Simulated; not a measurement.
**The stack of arsenene under 1T-HfS2, shifted by a third of the diagonal between two gates**

How does the stack of arsenene under 1T-HfS2, shifted by a third of the diagonal take up charge from its gate?

Main program and level: unnamed code; plane-wave DFT, PBE-D3(BJ), built-in PAW, in the first sound run; inputs show where later runs differ.

### 1. Set-up

The cell holds 5 atoms: 2 As, 2 S and 1 Hf. Its edges and angles: a = 3.625 Å, b = 3.625 Å, c = 25.612 Å, α = 90.0°, β = 90.0°, γ = 120.0°. Regions: layer 1: arsenene, 2 atoms (2 As); layer 2: 1T-HfS2, 3 atoms (2 S and 1 Hf). Vacuum lies along c.

Coordinates:

```cif
data_structure
_symmetry_space_group_name_H-M 'P 1'
_symmetry_Int_Tables_number 1
_cell_length_a 3.6250
_cell_length_b 3.6250
_cell_length_c 25.6122
_cell_angle_alpha 90.000
_cell_angle_beta 90.000
_cell_angle_gamma 120.000
_cell_volume 291.47
loop_
_atom_site_label
_atom_site_type_symbol
_atom_site_fract_x
_atom_site_fract_y
_atom_site_fract_z
_atom_site_occupancy
As1 As 0.66667 0.33333 0.35140 1
As2 As 0.33333 0.66667 0.40606 1
S3 S 0.00000 0.00000 0.52319 1
Hf4 Hf 0.33333 0.66667 0.58590 1
S5 S 0.66667 0.33333 0.64860 1
```

### 2. Relaxation

The starting cell is a guess, so the in-plane lattice and the atoms are relaxed first, with the slab cut off from its images along the normal. The program lengthens the vector along the normal by itself, so c and the volume that it reports differ from the typed ones.

The input, input.yaml:

```yaml
crystal:
  lattice:
    - [3.625, 0.0, 0.0]
    - [-1.8125, 3.1393420887, 0.0]
    - [0.0, 0.0, 25.6121591907]
  atoms:
    - { symbol: As, position: [0.6666666667, 0.3333333333, 0.3513955982] }
    - { symbol: As, position: [0.3333333333, 0.6666666667, 0.4060571357] }
    - { symbol: S, position: [0.0, 0.0, 0.5231890018] }
    - { symbol: Hf, position: [0.3333333333, 0.6666666667, 0.5858967018] }
    - { symbol: S, position: [0.6666666667, 0.3333333333, 0.6486044018] }
  periodic: [true, true, false]
kpoints:
  mp_grid: { grid: [12, 12, 1] }
hamiltonian:
  xc: pbe
  dispersion: d3bj
scf:
  occupations: { method: fermi_dirac, width: 0.05 }
  convergence: { dr2_threshold: 1.0e-09 }
relax:
  f_tol: 0.004
  max_steps: 90
  cell: {}
output:
  write_potential: true
  write_density: true
  volumetric_format: npy
```

Command:

```
dft run input.yaml --threads 8 --pin off --max-ram 12288MiB --backend cpu --events-out ev --progress --plain --runs-dir out
```

Numbers of over 12 decimals in the logs are rounded to 6 here.

What it wrote:

```text
Warning: crystal.periodic: the lattice vector that does not repeat stood 0.000° off the slab's normal, 25.612 Å along it as the deck builds it. The run solves the slab on a vector along the normal, 39.024 Å long, with every atom where it was (on the deck's vector they left 18.00 Å outside them, and the widest stretch free of ions among them is 3.00 Å). A fractional position that the run reports is one of the run's ce [...]
Warning: relax.cell: scf.convergence.dr2_threshold = 1e-9 eV is looser than the 1.61192488433e-10 eV advised for a relaxation that steers and ends on the stress (1e-10 eV for each atom of the cell: 5, times the square of relax.cell.stress_2d_tol = 0.05 N/m over 17.6 Å (the atoms' height at the walk's start and 5 Å past either face), 2.839e-2 GPa, over a crystal's default 0.05). What an SCF threshold leaves in a stress goes as its square root, and in the free energy as the threshold itself, and one threshold admits the most on a small cell: [figures from the program's tests cut] Set scf.convergence.dr2_threshold to 1.61192488433e-10 eV or tighter. [rest of the remark cut]
crystal.periodic: the lattice vector that does not repeat stood 0.000° off the slab's normal, 25.612 Å along it as the deck builds it. The run solves the slab on a vector along the normal, 39.024 Å long, with every atom where it was (on the deck's vector they left 18.00 Å outside them, and the widest stretch free of ions among them is 3.00 Å). A fractional position that the run reports is one of the run's cell, which [...]
Engine: dft, aarch64-unknown-linux-gnu
Pseudopotentials: kind: paw
Pseudopotential: As, paw, valence charge 15, recommended cutoff 420 eV (normal), As.paw
Pseudopotential: S, paw, valence charge 6, recommended cutoff 420 eV (normal), S.paw
Pseudopotential: Hf, paw, valence charge 26, recommended cutoff 420 eV (normal), Hf.paw
Functional definition: PBE
  parameter kappa = 0.804
  parameter beta = 0.066725
  exchange = pbe_x(kappa = kappa, mu = beta*pi^2/3)
  correlation = pbe_c(beta = beta)
Crystal: 5 atoms, lattice volume = 444.101 Å³
Basis set: ecut = 420 eV, 8567 PW (Γ), exchange–correlation on 50×50×540 points (8 copies of the dense FFT grid, shifted against one another)
Bands: 41, of which v1, the nominal top of the filled ones, is band 34 counted from 1 (33 counted from 0)
Symmetry: 6 space group operations
Space group: P3m1 (ITA 156), of the structure as read, at distance tolerance 7.6e-5 Å
k-points: 19 of 144 (time reversal used)
Non-local potential: As, projectors of the file, l = 0: 2, l = 1: 2, l = 2: 3, l = 3: 1
Non-local potential: S, projectors of the file, l = 0: 2, l = 1: 2, l = 2: 2
Non-local potential: Hf, projectors of the file, l = 0: 3, l = 1: 2, l = 2: 2, l = 3: 3
PAW form: soft (Blöchl's): semilocal exchange-correlation on the pseudo side does not see the compensation charge
PAW one-centre angular grid: As, 590 points (default); XC on 64 Gauss nodes
PAW one-centre angular grid: S, 110 points (default); XC on 64 Gauss nodes
PAW one-centre angular grid: Hf, 590 points (default); XC on 64 Gauss nodes
Initial density: superposition of atomic densities (neutral atoms: chi_scale 0, normalization atom), corrected by the library's trained network
Initial wavefunctions: pseudopotential atomic-orbital guess
Functional: x = pbe(κ = 0.804, μ = 0.219515), c = pbe(β = 0.066725)
SCF iter   1: F=—  HF=-27243.562257 eV  |F-HF|=—  |Δ(HF+E_count)|=         —  Δρ=1.21e-3  dr2=2.37e-1  ethr=1.77e-3  ⟨swp⟩=12.7  Hψ=4452  notcnv=0  defer=1
preconditioner: auto → Resta (q_TF=auto, 1.996 Å⁻¹)  ε∞=2.1  [insulator: Δε(μ)=0.769 eV  Ē_g=10.828 eV  σ=0.050 eV  W_gap=1.00  n_scr=24 (ndim 8)  ℏωp=11.1 eV  f_vac=0.715  D(μ)=0.00/eV (n_scr^D=0)  ε∞_Penn≈2.1  vacuum switching on, ρ_ref=8.5e-3 e/Å³]
SCF iter   2: F=—  HF=-27243.610885 eV  |F-HF|=—  |Δ(HF+E_count)|=   4.86e-2  Δρ=4.06e-3  dr2=2.58e0  ethr=3.48e-4  ⟨swp⟩=4.1  Hψ=1410  notcnv=0  defer=34  recentre
preconditioner: auto → LDOS  [metal: Δε(μ)=0.087 eV  Ē_g=11.032 eV  σ=0.050 eV  W_gap=0.38  n_scr=24 (ndim 8)  ℏωp=11.1 eV  f_vac=0.715  D(μ)=3.41/eV (n_scr^D=14)  β→1.0]
SCF iter   3: F=—  HF=-27243.547271 eV  |F-HF|=—  |Δ(HF+E_count)|=   6.36e-2  Δρ=9.31e-4  dr2=1.32e-1  ethr=3.48e-4  ⟨swp⟩=3.9  Hψ=1325  notcnv=0  defer=21
SCF iter   4: F=—  HF=-27243.534256 eV  |F-HF|=—  |Δ(HF+E_count)|=   1.30e-2  Δρ=8.07e-4  dr2=6.50e-2  ethr=1.95e-4  ⟨swp⟩=1.8  Hψ=1038  notcnv=0  defer=24
SCF iter   5: F=—  HF=-27243.525312 eV  |F-HF|=—  |Δ(HF+E_count)|=   8.94e-3  Δρ=6.86e-4  dr2=5.20e-3  ethr=9.56e-5  ⟨swp⟩=3.0  Hψ=1116  notcnv=0  defer=25
SCF iter   6: F=—  HF=-27243.591380 eV  |F-HF|=—  |Δ(HF+E_count)|=   6.61e-2  Δρ=3.54e-3  dr2=2.28e0  ethr=7.65e-6  ⟨swp⟩=3.9  Hψ=1696  notcnv=0  defer=32
SCF iter   7: F=—  HF=-27243.527829 eV  |F-HF|=—  |Δ(HF+E_count)|=   6.36e-2  Δρ=4.08e-4  dr2=3.23e-2  ethr=7.65e-6  ⟨swp⟩=4.1  Hψ=1953  notcnv=0  defer=26
SCF iter   8: F=—  HF=-27243.525034 eV  |F-HF|=—  |Δ(HF+E_count)|=   2.80e-3  Δρ=1.92e-4  dr2=6.77e-3  ethr=7.65e-6  ⟨swp⟩=2.6  Hψ=1062  notcnv=0  defer=24
SCF iter   9: F=—  HF=-27243.524445 eV  |F-HF|=—  |Δ(HF+E_count)|=   5.90e-4  Δρ=5.20e-5  dr2=3.29e-4  ethr=7.65e-6  ⟨swp⟩=2.0  Hψ=886  notcnv=0  defer=24
SCF iter  10: F=—  HF=-27243.524446 eV  |F-HF|=—  |Δ(HF+E_count)|=   1.84e-6  Δρ=4.25e-5  dr2=3.00e-4  ethr=4.84e-7  ⟨swp⟩=2.4  Hψ=1021  notcnv=0  defer=24
SCF iter  11: F=—  HF=-27243.524425 eV  |F-HF|=—  |Δ(HF+E_count)|=   2.15e-5  Δρ=6.00e-6  dr2=1.09e-6  ethr=4.41e-7  ⟨swp⟩=1.7  Hψ=763  notcnv=0  defer=24
SCF iter  12: F=—  HF=-27243.524492 eV  |F-HF|=—  |Δ(HF+E_count)|=   6.72e-5  Δρ=5.85e-6  dr2=3.21e-7  ethr=1.61e-9  ⟨swp⟩=3.7  Hψ=1543  notcnv=0  defer=24
SCF iter  13: F=—  HF=-27243.524492 eV  |F-HF|=—  |Δ(HF+E_count)|=   6.89e-9  Δρ=1.59e-6  dr2=1.58e-8  ethr=4.72e-10  ⟨swp⟩=2.8  Hψ=1495  notcnv=0  defer=24
SCF iter  14: F=—  HF=-27243.524492 eV  |F-HF|=—  |Δ(HF+E_count)|=   1.98e-8  Δρ=1.09e-6  dr2=1.27e-7  ethr=2.33e-11  ⟨swp⟩=3.5  Hψ=1671  notcnv=0  defer=24
SCF iter  15: F=—  HF=-27243.524492 eV  |F-HF|=—  |Δ(HF+E_count)|=   1.52e-9  Δρ=3.28e-7  dr2=5.61e-9  ethr=2.33e-11  ⟨swp⟩=2.8  Hψ=1114  notcnv=0  defer=24
SCF iter  16: F=-27243.524492 eV  HF=-27243.524492 eV  |F-HF|=5.31e-10  |Δ(HF+E_count)|=  5.09e-11  Δρ=9.81e-8  dr2=9.74e-11  ethr=1.47e-12  ⟨swp⟩=9.5  Hψ=5924  notcnv=0
SCF 1 converged in 16 iterations: F = -27243.524492 eV  dr2 = 9.74e-11
  greatest PAW one-centre occupation: 0.999 electrons in one spin orbital (limit 2), on the As atom at site 1 (counted from 0), in its partial waves of l = 2
[...]
SCF iter   8: F=—  HF=-27243.791393 eV  |F-HF|=—  |Δ(HF+E_count)|=   2.39e-5  Δρ=3.40e-6  dr2=1.42e-7  ethr=5.30e-10  ⟨swp⟩=3.2  Hψ=1816  notcnv=0  defer=3
SCF iter   9: F=—  HF=-27243.791393 eV  |F-HF|=—  |Δ(HF+E_count)|=   2.20e-8  Δρ=1.10e-6  dr2=5.40e-9  ethr=2.09e-10  ⟨swp⟩=3.2  Hψ=1527  notcnv=0  defer=3
SCF iter  10: F=—  HF=-27243.791393 eV  |F-HF|=—  |Δ(HF+E_count)|=   1.60e-8  Δρ=4.28e-7  dr2=2.19e-9  ethr=1.47e-12  ⟨swp⟩=12.4  Hψ=6438  notcnv=0
SCF iter  11: F=-27243.791393 eV  HF=-27243.791393 eV  |F-HF|=4.73e-10  |Δ(HF+E_count)|=   1.24e-9  Δρ=1.76e-7  dr2=2.26e-10  ethr=1.47e-12  ⟨swp⟩=10.2  Hψ=5319  notcnv=0
SCF 3 converged in 11 iterations: F = -27243.791393 eV  dr2 = 2.26e-10
relax step   3: F+E_penalty+E_count = -27243.79139348 eV  Δ(F+E_penalty+E_count) = -2.419e-2 eV  max|allowed force component| = 1.498e-1 eV/Å  Δτ_max = 0.1683 Å  P = -0.120 N/m  Ω = 438.101 Å³  energy of the carried Pulay correction = +1.959e-4 eV  fix = [c, alpha, beta]  reactions: c -0.000 N/m  (11 SCF iters, accepted)
[...]
relax step   4: F+E_penalty+E_count = -27243.79456345 eV  Δ(F+E_penalty+E_count) = -3.170e-3 eV  max|allowed force component| = 1.140e-1 eV/Å  Δτ_max = 0.1811 Å  P = -0.523 N/m  Ω = 438.468 Å³  energy of the carried Pulay correction = +1.838e-4 eV  fix = [c, alpha, beta]  reactions: c -0.000 N/m  (11 SCF iters, accepted)
[...]
relax step   5: F+E_penalty+E_count = -27243.79587384 eV  Δ(F+E_penalty+E_count) = -1.310e-3 eV  max|allowed force component| = 1.968e-1 eV/Å  Δτ_max = 0.0364 Å  P = -0.264 N/m  Ω = 437.529 Å³  energy of the carried Pulay correction = +2.147e-4 eV  fix = [c, alpha, beta]  reactions: c -0.000 N/m  (10 SCF iters, accepted)
[...]
relax step   6: F+E_penalty+E_count = -27243.79823835 eV  Δ(F+E_penalty+E_count) = -2.365e-3 eV  max|allowed force component| = 2.871e-2 eV/Å  Δτ_max = 0.0432 Å  P = -0.122 N/m  Ω = 437.772 Å³  energy of the carried Pulay correction = +2.067e-4 eV  fix = [c, alpha, beta]  reactions: c -0.000 N/m  (10 SCF iters, accepted)
[...]
relax step   7: F+E_penalty+E_count = -27243.79836710 eV  Δ(F+E_penalty+E_count) = -1.287e-4 eV  max|allowed force component| = 2.698e-3 eV/Å  Δτ_max = 0.0078 Å  P = -0.026 N/m  Ω = 437.374 Å³  energy of the carried Pulay correction = +2.198e-4 eV  fix = [c, alpha, beta]  reactions: c -0.000 N/m  (9 SCF iters, accepted)
Initial wavefunctions: pseudopotential atomic-orbital guess (no wavefunctions were taken with the density)
iter 1 solved again at ethr=9.04e-8 eV; its pass at ethr=3.10e-3 eV (dr2=6.15e-5 eV) is discarded
SCF iter   1: F=—  HF=-27243.798171 eV  |F-HF|=—  |Δ(HF+E_count)|=         —  Δρ=6.54e-6  dr2=3.57e-8  ethr=9.04e-8  ⟨swp⟩=6.3  Hψ=8353  notcnv=0
preconditioner: auto → LDOS  [insulator: Δε(μ)=0.195 eV  Ē_g=11.121 eV  σ=0.050 eV  W_gap=0.75  n_scr=24 (ndim 8)  ℏωp=11.2 eV  f_vac=0.721  D(μ)=0.29/eV (n_scr^D=4)  ε∞_Penn≈2.0  β→1.0]
SCF iter   2: F=—  HF=-27243.798129 eV  |F-HF|=—  |Δ(HF+E_count)|=   4.21e-5  Δρ=5.16e-6  dr2=7.80e-8  ethr=5.25e-11  ⟨swp⟩=5.2  Hψ=2810  notcnv=0
SCF iter   3: F=—  HF=-27243.798129 eV  |F-HF|=—  |Δ(HF+E_count)|=   2.27e-7  Δρ=2.74e-6  dr2=5.20e-8  ethr=5.25e-11  ⟨swp⟩=3.6  Hψ=1835  notcnv=0
SCF iter   4: F=—  HF=-27243.798129 eV  |F-HF|=—  |Δ(HF+E_count)|=   2.12e-8  Δρ=7.55e-7  dr2=8.19e-9  ethr=5.25e-11  ⟨swp⟩=3.1  Hψ=1742  notcnv=0
SCF iter   5: F=—  HF=-27243.798129 eV  |F-HF|=—  |Δ(HF+E_count)|=  8.99e-10  Δρ=2.68e-7  dr2=1.51e-9  ethr=1.20e-11  ⟨swp⟩=3.1  Hψ=1320  notcnv=0
SCF iter   6: F=-27243.798129 eV  HF=-27243.798129 eV  |F-HF|=1.46e-10  |Δ(HF+E_count)|=  1.13e-10  Δρ=1.31e-7  dr2=2.00e-10  ethr=1.47e-12  ⟨swp⟩=14.9  Hψ=6239  notcnv=0
SCF 8 converged in 6 iterations: F = -27243.798129 eV  dr2 = 2.00e-10
relax step   8: F+E_penalty+E_count = -27243.79812879 eV  Δ(F+E_penalty+E_count) = +2.383e-4 eV  max|allowed force component| = 2.689e-3 eV/Å  Δτ_max = 0.0000 Å  P = -0.025 N/m  Ω = 437.374 Å³  fix = [c, alpha, beta]  reactions: c -0.000 N/m  stress off target by 2.53e-2 N/m on what of the cell is left free  SCF on the basis re-selected at this cell (its energy is not comparable with the rows above)  (6 SCF iters)
basis re-selected at this cell: Δ(F+E_penalty+E_count) = +2.383e-4 eV, ΔP = +0.001 N/m vs the last step (what re-selecting the basis moved, of the pressure what is left beyond the Pulay correction that the steps carried, after the strain that the cell walked since its last selection, with what the two solves' SCF thresholds leave and, on support functions, any second-order correction that the steps lacked; it is no m [...]
WARN: The output density's exchange-correlation potential varies sharply where the density is thin. Do not read a vacuum level from v_tot or v_xc, or from such a field of the output density. On a cell that repeats whose density bears no net charge and no dipole along the vacuum's axis use v_es (v_loc + v_h of the components); under efield.dipole_correction with no amplitude use v_es + v_field, which holds any externa [...]
SCF converged after 6 iterations
Free energy (F): -27243.798129 eV
Harris-Foulkes:  -27243.798129 eV  (|F-HF|=1.46e-10)
Internal energy: -27243.795022 eV  (E = F + TS)
E sigma→0 (E₀):  -27243.796575 eV
Entropy (-TS):   -0.003107 eV (-0.621 meV/atom)
Fermi energy:    -5.299168 eV
--- Per-component energies (eV) ---
  E_band       = -1703.522584
  E_kinetic    = 839.270853
  E_local      = -258117.387644  (includes V_loc(G=0)·N_el)
  E_nonlocal   = -2528.269079
  E_hartree    = 128410.183940
  E_xc         = -652.164816
  E_vxc        = -598.568569  (∫ρ·V_xc dr)
  E_paw        = -11796.603578  (= ΣΔE_a)
  E_vpaw       = 1881.067915  (= ΣTr[D̂ρ^β])
  E_aug_tail   = 0.000016  (compensation charges beyond the density's cutoff)
  E_ewald      = 116602.561698
  E_disp       = -1.386410  (pairwise vdW)
  E_smearing   = -0.003107  (= −TS)
  E_closure    = -0.000000  (closes the sum)
  Σ components = -27243.798129   (vs F -27243.798129, Δ=0.00e0)
--- Forces (eV/Å), atoms counted from 1 ---
  atom   1  As     0.00000000     0.00000000     0.00268854
  atom   2  As     0.00000000    -0.00000000    -0.00122439
  atom   3  S      0.00000000     0.00000000    -0.00011413
  atom   4  Hf     0.00000000    -0.00000000    -0.00110788
  atom   5  S      0.00000000    -0.00000000    -0.00024366
  max |Σ_I F_I| component: 1.53e-6 eV/Å
--- 2D stress c σ (N/m, compression-positive) ---
       -0.025260      -0.000000      -0.000000
       -0.000000      -0.025260       0.000000
       -0.000000       0.000000      -0.000000
  P = ½ c Tr σ = -0.0253 N/m
--- Band table (eV; the first three rows and the last of 19) ---
  k-point 0: bands = [... 30 lower, -6.3145, -5.5696, -5.3841, -5.3841, -4.2408, -4.2408, -3.6220, -3.1820, ... 3 higher]
  k-point 1: bands = [... 30 lower, -6.5204, -6.2541, -5.5907, -5.5288, -4.2206, -3.9846, -3.3934, -2.6649, ... 3 higher]
  k-point 2: bands = [... 30 lower, -6.9517, -6.9091, -6.0495, -5.5446, -4.3971, -3.4596, -3.2007, -2.8190, ... 3 higher]
  k-point 18: bands = [... 30 lower, -8.3057, -8.2569, -7.3754, -7.2793, -3.4399, -3.4173, -2.7326, -2.5808, ... 3 higher]
  the weakly bound empty levels are not read free of the cell's end (no_gap_told)
--- Relaxed structure (7 steps of the walk, 7 accepted, 1 SCFs on fresh bases) ---
  F+E_penalty+E_count = -27243.79812879 eV   max|allowed force component| = 2.689e-3 eV/Å   (the final SCF, on the basis selected at the relaxed cell)
  cell:  # Å, volume = 437.3744 Å³
    - [3.597441, 0, 0]
    - [-1.798721, 3.115475, 0]
    - [0, 0, 39.024318]
  atoms:
    - { symbol: As, position: [0.666667, 0.333333, 0.232180] }
    - { symbol: As, position: [0.333333, 0.666667, 0.267774] }
    - { symbol: S, position: [3.657161091192808e-18, 0, 0.346026] }
    - { symbol: Hf, position: [0.333333, 0.666667, 0.383642] }
    - { symbol: S, position: [0.666667, 0.333333, 0.421099] }
```

The job ended after 1.9 min (8 threads of Arm Neoverse N1, shared host; peak memory 1.3 GiB).

Relaxation path:

| step | energy less that of the first step (eV) | largest force component (eV/Å) | volume (Å³) |
| --- | --- | --- | --- |
| 1 | 0.0000 | 1.7204 | 444.10 |
| 2 | -0.2427 | 0.6395 | 440.22 |
| 3 | -0.2669 | 0.1498 | 438.10 |
| 4 | -0.2701 | 0.1140 | 438.47 |
| 5 | -0.2714 | 0.1968 | 437.53 |
| 6 | -0.2737 | 0.0287 | 437.77 |
| 7 | -0.2739 | 0.0027 | 437.37 |
| 8* | -0.2736 | 0.0027 | 437.37 |

Relaxation steps marked * repeat the geometry before them on a plane-wave basis chosen anew for their cell, so energy and pressure can jump there.

Forces are held to the 6 operations that the run works with; a distortion that breaks them can't arise in this run.

| cell as run | before | after | change |
| --- | --- | --- | --- |
| a (Å) | 3.625 | 3.597 | -0.8 % |
| b (Å) | 3.625 | 3.597 | -0.8 % |

The atoms that moved most (Å, along periodic axes as changes of fractional coordinates times the final cell, across vacuum about the mean position):

| atom | dx | dy | dz | length |
| --- | --- | --- | --- | --- |
| S5 | 0.000 | 0.000 | -0.179 | 0.179 |
| S3 | 0.000 | 0.000 | 0.103 | 0.103 |
| As1 | 0.000 | 0.000 | 0.061 | 0.061 |
| As2 | 0.000 | 0.000 | 0.050 | 0.050 |
| Hf4 | 0.000 | 0.000 | -0.035 | 0.035 |

Final coordinates:

```xyz
5
Lattice="3.5974 0.0000 0.0000 -1.7987 3.1155 0.0000 0.0000 0.0000 39.0243" Properties=species:S:1:pos:R:3
As    1.7987    1.0385    9.0607
As    0.0000    2.0770   10.4497
S     0.0000    0.0000   13.5034
Hf    0.0000    2.0770   14.9714
S     1.7987    1.0385   16.4331
```

Numbers from this step:

```
energy at zero smearing : -27243.7966 eV
```

The lattice constant a goes from 3.625 to 3.597 Å.

(Part 1 of 3 ends here.)

[Logs are printed without paths, hosts, clocks, repeated set-up lines and the standing remarks that a program may print on its own settings, such as how far it seeks lower states.]

[Hosts, paths, dates, database ids (printed as entryN), source tags and the programs' standing remarks are cut or masked in the printed files.]

[Maps of the electrostatic potential energy from the program leave out the sawtooth potential of an applied field or a dipole correction, so their vacuum need not be flat; planar profiles and work functions include it.]
